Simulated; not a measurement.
## C(111) slab, H on the bottom face (189 atoms): a reference run and its variants

The cell holds 189 atoms: 180 C and 9 H. Its edges and angles: a = 7.567 Å, b = 7.567 Å, c = 32.140 Å, α = 90.0°, β = 90.0°, γ = 120.0°. It derives from C (diamond-structure). Diamond-structure C (a = 3.567 Å), (111) slab of 20 atomic planes, 3 x 3 surface cells, H on the broken bonds of the bottom face, 12 Å of vacuum; displaced by a Gaussian of 0.02 Å. Regions: slab, 180 atoms (180 C); hydrogen, 9 atoms (9 H). Vacuum lies along c.

Geometry: as built.

Reference run: Kohn-Sham DFT, PBE+D3(BJ), PAW (set soft_2), plane waves, cutoff 420 eV, k-mesh 2×2×1, gaussian smearing of 0.05 eV.

| Property | Result |
| --- | --- |
| r.m.s. force component | 1.225 eV/Å |
| spacing of highest filled and lowest empty level | 0.0074 eV |
| SCF cycles | 27 |
| time | 6.8 min on 4 threads of Arm Neoverse V2, shared host |

Variants, in no order:
A. support functions medium
B. Γ point alone
C. k-mesh 3×3×1

Q: Order the variants from the smallest to the largest r.m.s. change of the forces.

A, C, B.

| variant | Δ force, r.m.s. (meV/Å) | share of r.m.s. force (%) |
| --- | --- | --- |
| A. support functions medium | 1.90 | 0.155 |
| C. k-mesh 3×3×1 | 16.8 | 1.37 |
| B. Γ point alone | 130 | 10.6 |

The slab bears a dipole and has periodic images along its normal, so a spurious field crosses the vacuum. The main run has no spin polarisation, so any moments at edges, vacancies or dangling bonds can't form in it. The electron count is odd and the run has no spin polarisation.

[Hosts, paths, dates, database ids (printed as entryN), source tags and the programs' standing remarks are cut or masked in the printed files.]
